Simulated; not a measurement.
# B on Cu(111): change of the work function, part 4 of 4

How does B on the fcc site change the work function of Cu(111) as the layer fills?

Plane-wave DFT, PBE, built-in PAW.

So far, work function, upper face (eV): step 2 (the clean slab) 4.79; step 3 (37 atoms, coverage 0.111 ML, cell 3x3) 4.98; step 4 (17 atoms, coverage 0.25 ML, cell 2x2) 5.21; step 5 (18 atoms, coverage 0.5 ML, cell 2x2) 5.22.

## Step 6: Adsorbate added, k-mesh 12×12×1, coverage 1 ML

System of this step: Cu4B (B/Cu(111)). The cell holds 5 atoms: 4 Cu and 1 B. Its edges and angles: a = 2.553 Å, b = 2.553 Å, c = 25.919 Å, α = 90.0°, β = 90.0°, γ = 60.0°. Vacuum lies along c.

Another coverage, to see how the dipoles act on each other as their distance changes.

The input, input.yaml:

```yaml
crystal:
  lattice:
    - [2.5526554801, 0.0, 0.0]
    - [1.27632774, 2.2106644929, 0.0]
    - [0.0, 0.0, 25.9193522616]
  atoms:
    - { symbol: Cu, position: [0.0, 0.0, 0.3472308995] }
    - { symbol: Cu, position: [0.3333333333, 0.3333333333, 0.4276431895] }
    - { symbol: Cu, position: [0.6666666667, 0.6666666667, 0.5080554796] }
    - { symbol: Cu, position: [0.0, 0.0, 0.5884677697] }
    - { symbol: B, position: [0.3333333333, 0.3333333333, 0.6527691005] }
kpoints:
  mp_grid: { grid: [12, 12, 1] }
hamiltonian:
  xc: pbe
scf:
  occupations: { method: fermi_dirac, width: 0.1 }
  convergence: { dr2_threshold: 1.0e-08 }
efield:
  axis: 3
  dipole_correction: true
  ramp_position: 0.97
  ramp_width: 0.06
relax:
  f_tol: 0.02
  max_steps: 60
  constraints: [{ sites: [0, 1] }]
output:
  write_potential: true
  write_density: true
  volumetric_format: npy
```

Command:

```sh
dft run input.yaml --threads 4 --pin off --max-ram 16384MiB --backend cpu --events-out ev --progress --plain --runs-dir out
```

Numbers of over 12 decimals in the logs are rounded to 6 here.

Output:

```text
[...]
Crystal: 5 atoms, lattice volume = 146.265 Å³
Basis set: ecut = 420 eV, 2937 PW (Γ), exchange–correlation on 36×36×360 points (8 copies of the dense FFT grid, shifted against one another)
Bands: 48, of which v1, the nominal top of the filled ones, is band 40 counted from 1 (39 counted from 0)
Symmetry: 6 space group operations
[...]
--- Relaxed structure (5 steps of the walk, 5 accepted, 0 SCFs on fresh bases) ---
  F+E_penalty+E_count = -26653.51539372 eV   max|allowed force component| = 1.664e-3 eV/Å
  atoms:
[...]
- { symbol: Cu, position: [0.333333, 0.333333, 0.427643] }
    - { symbol: Cu, position: [0.666667, 0.666667, 0.508285] }
[...]
- { symbol: B, position: [0.333333, 0.333333, 0.651037] }
[key lines of the parts left out:]
SCF converged after 8 iterations
Free energy (F): -26653.515394 eV
Fermi energy:    2.794141 eV
Dipole field:    D = -0.025810 V/Å  (p = -0.020863 e·Å, saw-weighted, corrected)
Work function:   Φ+ = 5.5064 eV   Φ− = 4.8374 eV
```

It took 12 s on 4 threads of Intel Xeon Platinum 8488C (Sapphire Rapids), shared host; peak memory 0.57 GiB.

Step by step:

```
step  energy less that of the first step (eV)  largest force component (eV/Å)
   1                                   0.0000                          0.6322
   2                                  -0.0152                          0.4654
   3                                  -0.0323                          0.0741
   4                                  -0.0328                          0.0358
   5                                  -0.0329                          0.0017
```

The run keeps the 6 symmetry operations that it works with, so distortions that break them were not tested.

The atoms that moved most (Å):

```
atom     dx     dy      dz  length
 Cu4  0.000  0.000   0.070   0.070
  B5  0.000  0.000  -0.045   0.045
 Cu3  0.000  0.000   0.006   0.006
```

The relaxed structure:

```xyz
5
Lattice="2.5527 0.0000 0.0000 1.2763 2.2107 0.0000 0.0000 0.0000 25.9194" Properties=species:S:1:pos:R:3
Cu    0.0000    0.0000    9.0000
Cu    1.2763    0.7369   11.0842
Cu    2.5527    1.4738   13.1744
Cu    0.0000    0.0000   15.3225
B     1.2763    0.7369   16.8745
```

Running mean over 2.084 Å of the planar mean; the ramp of the sawtooth is left out. Electron's electrostatic potential energy less the Fermi level against z:

z (Å), electron's electrostatic potential energy less the Fermi level (eV) and a bar from the least value:
```
        4        4.8 #############################
        5        4.8 #############################
        6        4.8 #############################
        7        4.1 ############################
        8       -2.7 ###############
        9       -8.6 #####
       10       -8.8 #####
       11       -8.8 #####
       12       -8.8 #####
       13       -8.8 #####
       14       -8.5 #####
       15       -9.3 ####
       16      -11.5 
       17       -5.1 ###########
       18        1.1 ######################
       19        5.2 #############################
       20        5.5 ##############################
       21        5.5 ##############################
       22        5.5 ##############################
```

The relaxation took 5 steps and lowered the energy by 0.033 eV; the largest force on the free atoms ends at 0.0017 eV/Å.

The covered face has 5.51 eV, +0.72 eV against the clean one; the bare back face has moved by +0.05 eV, a measure of how thin the slab is.

## Step 7: Work function against coverage

This step: plane-wave DFT, PBE, built-in PAW; work function against coverage.

The runs are now put side by side.

Numbers from this step:

```yaml
work_function_of_the_clean_face: 4.786 eV
largest_change_of_the_work_function: 0.7206 eV
```

Work function of the covered face against coverage:

```
coverage (adsorbates/nm²)  work function of the covered face (eV)
                     0.00                                    4.79
                     1.97                                    4.98
                     4.43                                    5.21
                     8.86                                    5.22
                    17.72                                    5.51
```

The dipole per adsorbate comes from the change of the cell's dipole. Coverage, by row:

```
coverage (1/nm²)  coverage (ML)  work function (eV)  change (eV)  dipole per adsorbate, positive end outwards (debye)  mean height of the added atoms over the highest substrate atom (Å)
           1.969         0.1111               4.978       0.1917                                               -0.208                                                               1.177
            4.43           0.25               5.206       0.4201                                               -0.213                                                               1.107
            8.86            0.5                5.22       0.4346                                               -0.108                                                                1.31
           17.72              1               5.506       0.7206                                                 -0.1                                                               1.552
```

## Step 8: What came out

```yaml
work_function_of_the_clean_face: 4.79 eV
work_function_at_0p11_ml: 4.98 eV
work_function_at_0p25_ml: 5.21 eV
work_function_at_0p5_ml: 5.22 eV
work_function_at_1_ml: 5.51 eV
dipole_per_adsorbate_at_0p11_ml_positive_end_outwards: -0.21 D
```

**Reading.** B raises the work function of Cu(111) at the lowest coverage, by 0.19 eV: the adsorbate layer has its negative end outwards. The dipole per adsorbate falls from 0.21 to 0.10 D as the layer fills. Neighbouring dipoles depolarise each other, and heights and bonding change with coverage too. The slab has 4 layers, at the tabulated experimental lattice constant, one starting site was run, and quantum-size effects of a slab this thin can reach one or two tenths of an eV.

[Logs are printed without paths, hosts, clocks, repeated set-up lines and the standing remarks that a program may print on its own settings, such as how far it seeks lower states.]

[Hosts, paths, dates, database ids (printed as entryN), source tags and the programs' standing remarks are cut or masked in the printed files.]

[Maps of the electrostatic potential energy from the program leave out the sawtooth potential of an applied field or a dipole correction, so their vacuum need not be flat; planar profiles and work functions include it.]
